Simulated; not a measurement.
**Is HfAlGa in the AlB2 type a stable metal?**

The plan: relax HfAlGa in the AlB2 type, check its phonons, and, if the lattice is stable, compute its Eliashberg function and ρ(T).

Method: DFT LDA, scalar-relativistic, plane waves, PAW; PAW set soft_1.

The structure was built from a prototype and need not be the compound's stable phase.

### 1. Starting point

Symmetry: P-6m2, No. 187, hexagonal system. Conventional cell: a = 4.010 Å, b = 4.010 Å, c = 4.211 Å, α = 90.00°, β = 90.00°, γ = 120.00°. Nearest to Hf lie 6 Ga at 3.13 Å and 6 Al at 3.13 Å. Nearest to Al lie 3 Ga at 2.32 Å and 6 Hf at 3.13 Å. Nearest to Ga lie 3 Al at 2.32 Å and 6 Hf at 3.13 Å. Farther neighbours are not listed.

As a file:

```cif
data_structure
_symmetry_space_group_name_H-M 'P-6m2'
_symmetry_Int_Tables_number 187
_cell_length_a 4.0105
_cell_length_b 4.0105
_cell_length_c 4.2110
_cell_angle_alpha 90.000
_cell_angle_beta 90.000
_cell_angle_gamma 120.000
_cell_volume 58.65
loop_
_atom_site_label
_atom_site_type_symbol
_atom_site_symmetry_multiplicity
_atom_site_Wyckoff_symbol
_atom_site_fract_x
_atom_site_fract_y
_atom_site_fract_z
_atom_site_occupancy
Hf1 Hf 1 a 0.00000 0.00000 0.00000 1
Al1 Al 1 d 0.33333 0.66667 0.50000 1
Ga1 Ga 1 f 0.66667 0.33333 0.50000 1
```

### 2. Rough relaxation

Large forces or a large pressure at the start call for a first relaxation with loose thresholds.

The input, input.yaml:

```yaml
crystal:
  lattice:
    - [4.01046, 0.0, 0.0]
    - [-2.00523, 3.47316, 0.0]
    - [0.0, 0.0, 4.21098]
  atoms:
    - { symbol: Hf, position: [0.0, 0.0, 0.0] }
    - { symbol: Al, position: [0.33333333, 0.66666667, 0.5] }
    - { symbol: Ga, position: [0.66666667, 0.33333333, 0.5] }
kpoints:
  mp_grid: { grid: [6, 6, 6] }
hamiltonian:
  xc: lda
  pseudopotentials: { kind: paw, paw: { folder: soft_1 }, xc_functional: pbe }
scf:
  occupations: { method: gaussian, width: 0.1 }
output:
  forces: true
  stress: true
  eigenvalues: true
relax:
  adjacent_minimum: "off"
  f_tol: 0.05
  max_steps: 80
  cell: { stress_tol: 0.5 }
```

Run with:

```
dft run input.yaml --threads 4 --pin off --max-ram 12288MiB --backend cpu --events-out ev --progress --plain --runs-dir out
```

Numbers of over 12 decimals in the logs are rounded to 6 here.

The program printed:

```text
The last accepted step is kept in <dir> (removed where the run ends without a failure and the disk answers)
Engine: dft, aarch64-unknown-linux-gnu
Pseudopotentials: kind: paw
Pseudopotential: Hf, paw, valence charge 26, recommended cutoff 420 eV (normal), soft_1/Hf.paw
Pseudopotential: Al, paw, valence charge 3, recommended cutoff 420 eV (normal), soft_1/Al.paw
Pseudopotential: Ga, paw, valence charge 13, recommended cutoff 420 eV (normal), soft_1/Ga.paw
Functional definition: SPW92
  exchange = slater_x
  correlation = pw_c
Crystal: 3 atoms, lattice volume = 58.655 Å³
Basis set: ecut = 420 eV, 1143 PW (Γ)
Bands: 26, of which v1, the nominal top of the filled ones, is band 21 counted from 1 (20 counted from 0)
Symmetry: 12 space group operations
Space group: P-6m2 (ITA 187), of the structure as read, at distance tolerance 3.9e-5 Å
k-points: 28 of 216 (time reversal used)
Non-local potential: Hf, projectors of the file, l = 0: 3, l = 1: 2, l = 2: 2, l = 3: 3
Non-local potential: Al, projectors of the file, l = 0: 2, l = 1: 2, l = 2: 1
Non-local potential: Ga, projectors of the file, l = 0: 2, l = 1: 2, l = 2: 3, l = 3: 1
PAW form: soft (Blöchl's): semilocal exchange-correlation on the pseudo side does not see the compensation charge
PAW frozen core: Hf, regenerated for the run's functional, and the local potential with it (the file was generated under x = pbe(κ = 0.804, μ = 0.219515), c = pbe(β = 0.066725))
PAW frozen core: Al, regenerated for the run's functional, and the local potential with it (the file was generated under x = pbe(κ = 0.804, μ = 0.219515), c = pbe(β = 0.066725))
PAW frozen core: Ga, regenerated for the run's functional, and the local potential with it (the file was generated under x = pbe(κ = 0.804, μ = 0.219515), c = pbe(β = 0.066725))
PAW one-centre angular grid: Hf, 590 points (default); XC on 64 Gauss nodes
PAW one-centre angular grid: Al, 110 points (default); XC on 64 Gauss nodes
PAW one-centre angular grid: Ga, 590 points (default); XC on 64 Gauss nodes
Initial density: superposition of atomic densities (chi_scale 0.1, normalization cell, long waves kept (reshape's long-wave potential 0.00 eV rms))
Initial wavefunctions: pseudopotential atomic-orbital guess
Functional: x = slater, c = lda
SCF iter   1: F=—  HF=-19697.946842 eV  |F-HF|=—  |Δ(HF+E_count)|=         —  Δρ=4.53e-2  dr2=1.03e0  ethr=3.10e-3  ⟨swp⟩=5.2  Hψ=2810  notcnv=0
preconditioner: auto → Kerker (q_TF=auto, 2.581 Å⁻¹)  [metal: Δε(μ)=0.096 eV  Ē_g=12.506 eV  σ=0.100 eV  W_gap=0.44  n_scr=20 (ndim 8)  ℏωp=28.3 eV  f_vac=0.000  D(μ)=0.71/eV (n_scr^D=0)]
SCF iter   2: F=—  HF=-19697.605029 eV  |F-HF|=—  |Δ(HF+E_count)|=   3.42e-1  Δρ=2.03e-2  dr2=1.80e-1  ethr=2.45e-3  ⟨swp⟩=2.0  Hψ=1545  notcnv=0  defer=21
SCF iter   3: F=—  HF=-19697.564232 eV  |F-HF|=—  |Δ(HF+E_count)|=   4.08e-2  Δρ=1.28e-2  dr2=8.22e-2  ethr=4.28e-4  ⟨swp⟩=2.0  Hψ=1287  notcnv=0  defer=21
SCF iter   4: F=—  HF=-19697.560719 eV  |F-HF|=—  |Δ(HF+E_count)|=   3.51e-3  Δρ=3.74e-3  dr2=3.68e-3  ethr=1.96e-4  ⟨swp⟩=2.0  Hψ=1299  notcnv=0  defer=21
SCF iter   5: F=—  HF=-19697.560611 eV  |F-HF|=—  |Δ(HF+E_count)|=   1.08e-4  Δρ=8.25e-4  dr2=2.78e-4  ethr=8.76e-6  ⟨swp⟩=2.0  Hψ=1299  notcnv=0  defer=21
SCF iter   6: F=—  HF=-19697.560388 eV  |F-HF|=—  |Δ(HF+E_count)|=   2.23e-4  Δρ=2.84e-4  dr2=5.21e-5  ethr=6.62e-7  ⟨swp⟩=2.3  Hψ=1305  notcnv=0  defer=21
SCF iter   7: F=—  HF=-19697.560367 eV  |F-HF|=—  |Δ(HF+E_count)|=   2.07e-5  Δρ=1.24e-4  dr2=8.54e-6  ethr=1.24e-7  ⟨swp⟩=2.0  Hψ=1204  notcnv=0  defer=21
SCF iter   8: F=—  HF=-19697.560366 eV  |F-HF|=—  |Δ(HF+E_count)|=   1.30e-6  Δρ=2.85e-5  dr2=7.50e-7  ethr=2.03e-8  ⟨swp⟩=2.1  Hψ=1093  notcnv=0  defer=21
SCF iter   9: F=-19697.560366 eV  HF=-19697.560366 eV  |F-HF|=2.29e-8  |Δ(HF+E_count)|=   2.63e-7  Δρ=5.40e-6  dr2=3.78e-8  ethr=2.38e-10  ⟨swp⟩=8.6  Hψ=3262  notcnv=0
SCF 1 converged in 9 iterations: F = -19697.560366 eV  dr2 = 3.78e-8
  greatest PAW one-centre occupation: 0.998 electrons in one spin orbital (limit 2), on the Hf atom at site 0 (counted from 0), in its partial waves of l = 3
relax step   1: F+E_penalty+E_count = -19697.56036578 eV  Δ(F+E_penalty+E_count) = +0.000e0 eV  max|allowed force component| = 8.172e-17 eV/Å  Δτ_max = 0.0000 Å  P = -9.699 GPa  Ω = 58.655 Å³  (9 SCF iters, dr2 threshold 1.00e-7 eV, accepted)
Crystal: 3 atoms, lattice volume = 55.520 Å³
Basis set: ecut = 420 eV, 1081 PW (Γ)
Initial density: handed on by an earlier stage of this run
Initial wavefunctions: those handed on with the density
iter 1 solved again at ethr=3.73e-5 eV; its pass at ethr=3.10e-3 eV (dr2=1.57e-2 eV) is discarded
SCF iter   1: F=—  HF=-19697.954149 eV  |F-HF|=—  |Δ(HF+E_count)|=         —  Δρ=3.95e-3  dr2=1.61e-2  ethr=3.73e-5  ⟨swp⟩=2.0  Hψ=4518  notcnv=0
preconditioner: auto → Resta (q_TF=auto, 2.604 Å⁻¹)  ε∞=4.7  [insulator: Δε(μ)=0.183 eV  Ē_g=16.384 eV  σ=0.100 eV  W_gap=0.78  n_scr=20 (ndim 8)  ℏωp=31.5 eV  f_vac=0.000  D(μ)=0.35/eV (n_scr^D=0)  ε∞_Penn≈4.7]
SCF iter   2: F=—  HF=-19697.949704 eV  |F-HF|=—  |Δ(HF+E_count)|=   4.44e-3  Δρ=1.83e-3  dr2=2.46e-3  ethr=3.73e-5  ⟨swp⟩=2.0  Hψ=1146  notcnv=0
SCF iter   3: F=—  HF=-19697.948821 eV  |F-HF|=—  |Δ(HF+E_count)|=   8.83e-4  Δρ=6.47e-4  dr2=3.22e-4  ethr=5.87e-6  ⟨swp⟩=2.0  Hψ=1206  notcnv=0
SCF iter   4: F=—  HF=-19697.948658 eV  |F-HF|=—  |Δ(HF+E_count)|=   1.63e-4  Δρ=2.89e-4  dr2=4.89e-5  ethr=7.67e-7  ⟨swp⟩=2.0  Hψ=1219  notcnv=0
SCF iter   5: F=—  HF=-19697.948650 eV  |F-HF|=—  |Δ(HF+E_count)|=   8.21e-6  Δρ=8.07e-5  dr2=2.21e-6  ethr=1.17e-7  ⟨swp⟩=2.0  Hψ=1231  notcnv=0
SCF iter   6: F=—  HF=-19697.948649 eV  |F-HF|=—  |Δ(HF+E_count)|=   4.71e-7  Δρ=1.79e-5  dr2=1.30e-7  ethr=7.14e-10  ⟨swp⟩=8.8  Hψ=4535  notcnv=0
SCF iter   7: F=-19697.948649 eV  HF=-19697.948649 eV  |F-HF|=6.74e-9  |Δ(HF+E_count)|=   3.87e-7  Δρ=9.34e-6  dr2=2.54e-8  ethr=3.10e-10  ⟨swp⟩=5.7  Hψ=3262  notcnv=0
SCF 2 converged in 7 iterations: F = -19697.948649 eV  dr2 = 2.54e-8
relax step   2: F+E_penalty+E_count = -19697.94864868 eV  Δ(F+E_penalty+E_count) = -3.883e-1 eV  max|allowed force component| = 6.014e-17 eV/Å  Δτ_max = 0.0000 Å  P = -6.879 GPa  Ω = 55.520 Å³  energy of the carried Pulay correction = +4.367e-4 eV  (7 SCF iters, dr2 threshold 3.00e-7 eV, accepted)
Crystal: 3 atoms, lattice volume = 52.768 Å³
Basis set: ecut = 420 eV, 1021 PW (Γ)
iter 1 solved again at ethr=4.74e-5 eV; its pass at ethr=3.10e-3 eV (dr2=1.99e-2 eV) is discarded
SCF iter   1: F=—  HF=-19698.242158 eV  |F-HF|=—  |Δ(HF+E_count)|=         —  Δρ=4.39e-3  dr2=2.05e-2  ethr=4.74e-5  ⟨swp⟩=2.1  Hψ=5259  notcnv=0
preconditioner: auto → Resta (q_TF=auto, 2.626 Å⁻¹)  ε∞=4.8  [insulator: Δε(μ)=0.270 eV  Ē_g=16.504 eV  σ=0.100 eV  W_gap=0.91  n_scr=20 (ndim 8)  ℏωp=32.3 eV  f_vac=0.000  D(μ)=0.25/eV (n_scr^D=0)  ε∞_Penn≈4.8]
SCF iter   2: F=—  HF=-19698.236487 eV  |F-HF|=—  |Δ(HF+E_count)|=   5.67e-3  Δρ=2.03e-3  dr2=3.51e-3  ethr=4.74e-5  ⟨swp⟩=2.2  Hψ=1050  notcnv=0
SCF iter   3: F=—  HF=-19698.235236 eV  |F-HF|=—  |Δ(HF+E_count)|=   1.25e-3  Δρ=5.94e-4  dr2=2.89e-4  ethr=8.37e-6  ⟨swp⟩=2.0  Hψ=1252  notcnv=0
SCF iter   4: F=—  HF=-19698.235079 eV  |F-HF|=—  |Δ(HF+E_count)|=   1.58e-4  Δρ=3.22e-4  dr2=5.73e-5  ethr=6.88e-7  ⟨swp⟩=3.0  Hψ=1564  notcnv=0
SCF iter   5: F=—  HF=-19698.235066 eV  |F-HF|=—  |Δ(HF+E_count)|=   1.24e-5  Δρ=9.85e-5  dr2=3.50e-6  ethr=1.36e-7  ⟨swp⟩=2.0  Hψ=1289  notcnv=0
SCF iter   6: F=—  HF=-19698.235065 eV  |F-HF|=—  |Δ(HF+E_count)|=   1.81e-6  Δρ=1.92e-5  dr2=1.26e-7  ethr=7.14e-10  ⟨swp⟩=7.6  Hψ=5507  notcnv=0
SCF iter   7: F=-19698.235064 eV  HF=-19698.235064 eV  |F-HF|=4.10e-8  |Δ(HF+E_count)|=   4.21e-7  Δρ=1.03e-5  dr2=4.08e-8  ethr=3.00e-10  ⟨swp⟩=7.2  Hψ=4005  notcnv=0
SCF 3 converged in 7 iterations: F = -19698.235064 eV  dr2 = 4.08e-8
relax step   3: F+E_penalty+E_count = -19698.23506413 eV  Δ(F+E_penalty+E_count) = -2.864e-1 eV  max|allowed force component| = 4.472e-17 eV/Å  Δτ_max = 0.0000 Å  P = -3.480 GPa  Ω = 52.768 Å³  energy of the carried Pulay correction = +8.423e-4 eV  (7 SCF iters, dr2 threshold 3.00e-7 eV, accepted)
[...]
relax step   4: F+E_penalty+E_count = -19698.39310331 eV  Δ(F+E_penalty+E_count) = -1.580e-1 eV  max|allowed force component| = 8.018e-17 eV/Å  Δτ_max = 0.0000 Å  P = +0.106 GPa  Ω = 50.470 Å³  energy of the carried Pulay correction = +1.201e-3 eV  (7 SCF iters, dr2 threshold 3.00e-7 eV, accepted)
[...]
relax step   5: F+E_penalty+E_count = -19698.44802133 eV  Δ(F+E_penalty+E_count) = -5.492e-2 eV  max|allowed force component| = 3.238e-17 eV/Å  Δτ_max = 0.0000 Å  P = +1.031 GPa  Ω = 49.619 Å³  energy of the carried Pulay correction = +1.347e-3 eV  (8 SCF iters, dr2 threshold 3.00e-7 eV, accepted)
[...]
relax step   6: F+E_penalty+E_count = -19698.49918908 eV  Δ(F+E_penalty+E_count) = -5.117e-2 eV  max|allowed force component| = 1.311e-17 eV/Å  Δτ_max = 0.0000 Å  P = -0.118 GPa  Ω = 49.626 Å³  energy of the carried Pulay correction = +1.368e-3 eV  (7 SCF iters, dr2 threshold 3.00e-7 eV, accepted)
[...]
relax step   7: F+E_penalty+E_count = -19698.53116818 eV  Δ(F+E_penalty+E_count) = -3.198e-2 eV  max|allowed force component| = 1.581e-17 eV/Å  Δτ_max = 0.0000 Å  P = +1.772 GPa  Ω = 48.634 Å³  energy of the carried Pulay correction = +1.547e-3 eV  (8 SCF iters, dr2 threshold 3.00e-7 eV, accepted)
[...]
relax step   8: F+E_penalty+E_count = -19698.53861363 eV  Δ(F+E_penalty+E_count) = -7.445e-3 eV  max|allowed force component| = 5.011e-17 eV/Å  Δτ_max = 0.0000 Å  P = -0.988 GPa  Ω = 49.734 Å³  energy of the carried Pulay correction = +1.370e-3 eV  (7 SCF iters, dr2 threshold 3.00e-7 eV, accepted)
[...]
relax step   9: F+E_penalty+E_count = -19698.54069003 eV  Δ(F+E_penalty+E_count) = -2.076e-3 eV  max|allowed force component| = 6.091e-17 eV/Å  Δτ_max = 0.0000 Å  P = +0.186 GPa  Ω = 49.258 Å³  energy of the carried Pulay correction = +1.445e-3 eV  (6 SCF iters, dr2 threshold 3.00e-7 eV, accepted)
Initial wavefunctions: pseudopotential atomic-orbital guess (no wavefunctions were taken with the density)
iter 1 solved again at ethr=3.11e-8 eV; its pass at ethr=3.10e-3 eV (dr2=1.31e-5 eV) is discarded
SCF iter   1: F=—  HF=-19698.540394 eV  |F-HF|=—  |Δ(HF+E_count)|=         —  Δρ=5.60e-4  dr2=4.10e-6  ethr=3.11e-8  ⟨swp⟩=3.2  Hψ=5036  notcnv=0
preconditioner: auto → Kerker (q_TF=auto, 2.657 Å⁻¹)  [metal: Δε(μ)=0.065 eV  Ē_g=16.571 eV  σ=0.100 eV  W_gap=0.33  n_scr=20 (ndim 8)  ℏωp=33.5 eV  f_vac=0.000  D(μ)=1.20/eV (n_scr^D=8)]
SCF iter   2: F=—  HF=-19698.540451 eV  |F-HF|=—  |Δ(HF+E_count)|=   5.70e-5  Δρ=2.90e-4  dr2=1.76e-6  ethr=9.75e-9  ⟨swp⟩=2.0  Hψ=1068  notcnv=0
SCF iter   3: F=—  HF=-19698.540469 eV  |F-HF|=—  |Δ(HF+E_count)|=   1.77e-5  Δρ=8.86e-5  dr2=1.43e-7  ethr=4.20e-9  ⟨swp⟩=2.1  Hψ=1119  notcnv=0
SCF iter   4: F=—  HF=-19698.540471 eV  |F-HF|=—  |Δ(HF+E_count)|=   1.69e-6  Δρ=7.62e-6  dr2=6.30e-9  ethr=3.41e-10  ⟨swp⟩=2.6  Hψ=1388  notcnv=0
SCF iter   5: F=—  HF=-19698.540471 eV  |F-HF|=—  |Δ(HF+E_count)|=   1.54e-8  Δρ=2.40e-6  dr2=3.39e-9  ethr=7.14e-12  ⟨swp⟩=5.3  Hψ=2977  notcnv=0
SCF iter   6: F=-19698.540471 eV  HF=-19698.540471 eV  |F-HF|=1.40e-9  |Δ(HF+E_count)|=   1.52e-9  Δρ=2.67e-6  dr2=3.33e-10  ethr=7.14e-12  ⟨swp⟩=4.7  Hψ=2648  notcnv=0
SCF 10 converged in 6 iterations: F = -19698.540471 eV  dr2 = 3.33e-10
relax step  10: F+E_penalty+E_count = -19698.54047087 eV  Δ(F+E_penalty+E_count) = +2.192e-4 eV  max|allowed force component| = 5.937e-17 eV/Å  Δτ_max = 0.0000 Å  P = +0.196 GPa  Ω = 49.258 Å³  stress off target by 2.10e-1 GPa  SCF on the basis re-selected at this cell (its energy is not comparable with the rows above)  (6 SCF iters)
basis re-selected at this cell: Δ(F+E_penalty+E_count) = +2.192e-4 eV, ΔP = +0.010 GPa vs the last step (what re-selecting the basis moved, of the pressure what is left beyond the Pulay correction that the steps carried, after the strain that the cell walked since its last selection, with what the two solves' SCF thresholds leave and, on support functions, any second-order correction that the steps lacked; it is no measure of the basis error at this ecutwfc). The dense FFT grid was sized anew with the basis: this SCF ran on 30×30×24 points, the steps before it on 27×27×30, so part of this shift can come from that change (see relax.cell in the input reference). [rest of the remark cut]
SCF converged after 6 iterations
Free energy (F): -19698.540471 eV
Harris-Foulkes:  -19698.540471 eV  (|F-HF|=1.40e-9)
Internal energy: -19698.534450 eV  (E = F + TS)
E sigma→0 (E₀):  -19698.537460 eV
Entropy (-TS):   -0.006021 eV (-2.007 meV/atom)
Fermi energy:    15.117467 eV
--- Per-component energies (eV) ---
  E_band       = -50.185906
  E_kinetic    = 549.676195
  E_local      = -8452.201526  (includes V_loc(G=0)·N_el)
  E_nonlocal   = -9.157502
  E_hartree    = 4341.243622
  E_xc         = -367.983374
  E_vxc        = -344.973326  (∫ρ·V_xc dr)
  E_paw        = -9812.898274  (= ΣΔE_a)
  E_vpaw       = -476.016120  (= ΣTr[D̂ρ^β])
  E_aug_tail   = -0.000115  (compensation charges beyond the density's cutoff)
  E_ewald      = -5951.454764
  E_core_change = 4.241286  (= ΣΔE_core)
  E_smearing   = -0.006021  (= −TS)
  E_closure    = -0.000000  (closes the sum)
  Σ components = -19698.540471   (vs F -19698.540471, Δ=0.00e0)
--- Forces (eV/Å), atoms counted from 1 ---
  atom   1  Hf     0.00000000     0.00000000     0.00000000
  atom   2  Al    -0.00000000     0.00000000    -0.00000000
  atom   3  Ga    -0.00000000    -0.00000000     0.00000000
  max |Σ_I F_I| component: 8.56e-17 eV/Å
--- Stress (GPa, compression-positive) ---
        0.189354       0.000000      -0.000000
        0.000000       0.189354      -0.000000
       -0.000000      -0.000000       0.209921
  P = ⅓ Tr σ = 0.1962 GPa (1.962 kbar)
--- Band table (eV; the first three rows and the last of 28) ---
  k-point 0: bands = [... 17 lower, 11.6555, 11.6555, 13.1333, 14.7025, 16.7900, 16.7900, 17.7090, 17.7090, ... 1 higher]
  k-point 1: bands = [... 17 lower, 12.0438, 12.0438, 12.9273, 15.0821, 15.1125, 15.1125, 16.5570, 19.4508, ... 1 higher]
  k-point 2: bands = [... 17 lower, 10.6088, 13.1060, 13.1060, 13.7985, 13.7985, 16.3194, 17.4550, 17.4550, ... 1 higher]
  k-point 27: bands = [... 17 lower, 8.8816, 11.8104, 12.0842, 12.1850, 14.8189, 17.2129, 17.8704, 18.3566, ... 1 higher]
--- Relaxed structure (9 steps of the walk, 9 accepted, 1 SCFs on fresh bases) ---
  F+E_penalty+E_count = -19698.54047087 eV   max|allowed force component| = 5.937e-17 eV/Å   (the final SCF, on the basis selected at the relaxed cell)
  cell:  # Å, volume = 49.2578 Å³
    - [4.228819, 0, 1.4117900148566705e-17]
    - [-2.114410, 3.662265, -7.058950074283354e-18]
    - [1.482378510919622e-17, 0, 3.180578]
  atoms:
    - { symbol: Hf, position: [0, 0, 0] }
    - { symbol: Al, position: [0.333333, 0.666667, 0.500000] }
    - { symbol: Ga, position: [0.666667, 0.333333, 0.500000] }
```

The job ended after 17 s (4 threads of Arm Neoverse V2, shared host; peak memory 0.35 GiB).

Step by step:

```csv
step,energy less that of the first step (eV),largest force component (eV/Å),pressure (GPa),volume (Å³)
1,0.0000,0.0000,-9.70,58.65
2,-0.3883,0.0000,-6.88,55.52
3,-0.6747,0.0000,-3.48,52.77
4,-0.8327,0.0000,0.11,50.47
5,-0.8877,0.0000,1.03,49.62
6,-0.9388,0.0000,-0.12,49.63
7,-0.9708,0.0000,1.77,48.63
8,-0.9782,0.0000,-0.99,49.73
9,-0.9803,0.0000,0.19,49.26
10*,-0.9801,0.0000,0.20,49.26
```

Relaxation steps marked * repeat the geometry before them on a plane-wave basis chosen anew for their cell, so energy and pressure can jump there.

Forces are held to the 12 operations that the run works with; a distortion that breaks them can't arise in this run.

```csv
cell as run,before,after,change
a (Å),4.010,4.229,+5.4 %
b (Å),4.010,4.229,+5.4 %
c (Å),4.211,3.181,-24.5 %
volume (Å³/atom),19.55,16.42,-16.0 %
```

The relaxed structure:

```xyz
3
Lattice="4.2288 0.0000 0.0000 -2.1144 3.6623 0.0000 0.0000 0.0000 3.1806" Properties=species:S:1:pos:R:3 pbc="T T T"
Hf    0.0000    0.0000    0.0000
Al    0.0000    2.4415    1.5903
Ga    2.1144    1.2208    1.5903
```

This step gave:

```yaml
pressure: 0.1962 GPa
volume_per_atom: 16.42 Å³/atom
metallic_on_mesh: yes
gap_on_the_k_mesh: 0 eV
```

The largest force is now zero by symmetry and the largest stress component 0.21 GPa.

### 3. Relaxation

The structure is brought to rest under this functional.

input.yaml, the sections that differ from step 2:

```yaml
crystal:
  lattice:
    - [4.2288191227, 0.0, 0.0]
    - [-2.1144095614, 3.6622647883, 0.0]
    - [0.0, 0.0, 3.1805782134]
  atoms:
    - { symbol: Hf, position: [0.0, 0.0, 0.0] }
    - { symbol: Al, position: [0.3333333333, 0.6666666667, 0.5] }
    - { symbol: Ga, position: [0.6666666667, 0.3333333333, 0.5] }
kpoints:
  mp_grid: { grid: [9, 9, 10] }
relax:
  adjacent_minimum: "off"
  f_tol: 0.005
  max_steps: 80
  cell: { stress_tol: 0.05 }
# hamiltonian, scf, output: as in step 2
```

The program printed:

```text
[the first part of the log is left out]
  E_paw        = -9812.976384  (= ΣΔE_a)
  E_vpaw       = -476.238912  (= ΣTr[D̂ρ^β])
  E_aug_tail   = -0.000101  (compensation charges beyond the density's cutoff)
  E_ewald      = -5936.713738
  E_core_change = 4.241286  (= ΣΔE_core)
  E_smearing   = -0.010529  (= −TS)
  E_closure    = 0.000000  (closes the sum)
  Σ components = -19698.497453   (vs F -19698.497453, Δ=0.00e0)
[...]
--- Stress (GPa, compression-positive) ---
        0.032094       0.000000       0.000000
        0.000000       0.032094       0.000000
        0.000000       0.000000      -0.016553
  P = ⅓ Tr σ = 0.0159 GPa (0.159 kbar)
--- Band table (eV; the first three rows and the last of 72) ---
[...]
--- Relaxed structure (6 steps of the walk, 5 accepted, 1 SCFs on fresh bases) ---
[...]
cell:  # Å, volume = 49.2604 Å³
    - [4.284962, 2.9250847456817104e-11, 0.0]
    - [-2.142481, 3.710886, 0.0]
    - [0.0, 0.0, 3.097940]
  atoms:
    - { symbol: Hf, position: [0, 0, 0.0] }
    - { symbol: Al, position: [0.333333, 0.666667, 0.500000] }
    - { symbol: Ga, position: [0.666667, 0.333333, 0.500000] }
```

Run time: 23 s. Hardware: 4 threads; peak memory 0.4 GiB; 87 s of CPU time.

Step by step:

```csv
step,energy less that of the first step (eV),largest force component (eV/Å),pressure (GPa),volume (Å³)
1,0.0000,0.0000,0.14,49.26
2,-0.0032,0.0000,0.85,48.95
3,0.0186,0.0000,1.09,48.91
4,-0.0065,0.0000,-0.20,49.33
5,-0.0073,0.0000,0.05,49.24
6,-0.0074,0.0000,0.01,49.26
7,-0.0074,0.0000,0.02,49.26
```

The log counts 1 steps on a newly chosen plane-wave basis, not all of them marked here; energy and pressure can jump at such steps. Relaxation step 3 was tried and not accepted.

```csv
"conventional cell, symmetrised",before,after,change
a (Å),4.229,4.285,+1.3 %
b (Å),4.229,4.285,+1.3 %
c (Å),3.181,3.098,-2.6 %
volume (Å³/atom),16.42,16.42,+0.0 %
```

Final coordinates:

```
Hf Al Ga
1.0
     4.28496    0.00000    0.00000
    -2.14248    3.71089    0.00000
     0.00000    0.00000    3.09794
Hf Al Ga
1 1 1
Direct
  0.00000 0.00000 0.00000
  0.33333 0.66667 0.50000
  0.66667 0.33333 0.50000
```

This step gave:

- pressure: 0.01588 GPa

The largest force is now zero by symmetry and the largest stress component 0.032 GPa.

(Part 1 of 3 ends here.)

[Logs are printed without paths, hosts, clocks, repeated set-up lines and the standing remarks that a program may print on its own settings, such as how far it seeks lower states.]

[Hosts, paths, dates, database ids (printed as entryN), source tags and the programs' standing remarks are cut or masked in the printed files.]
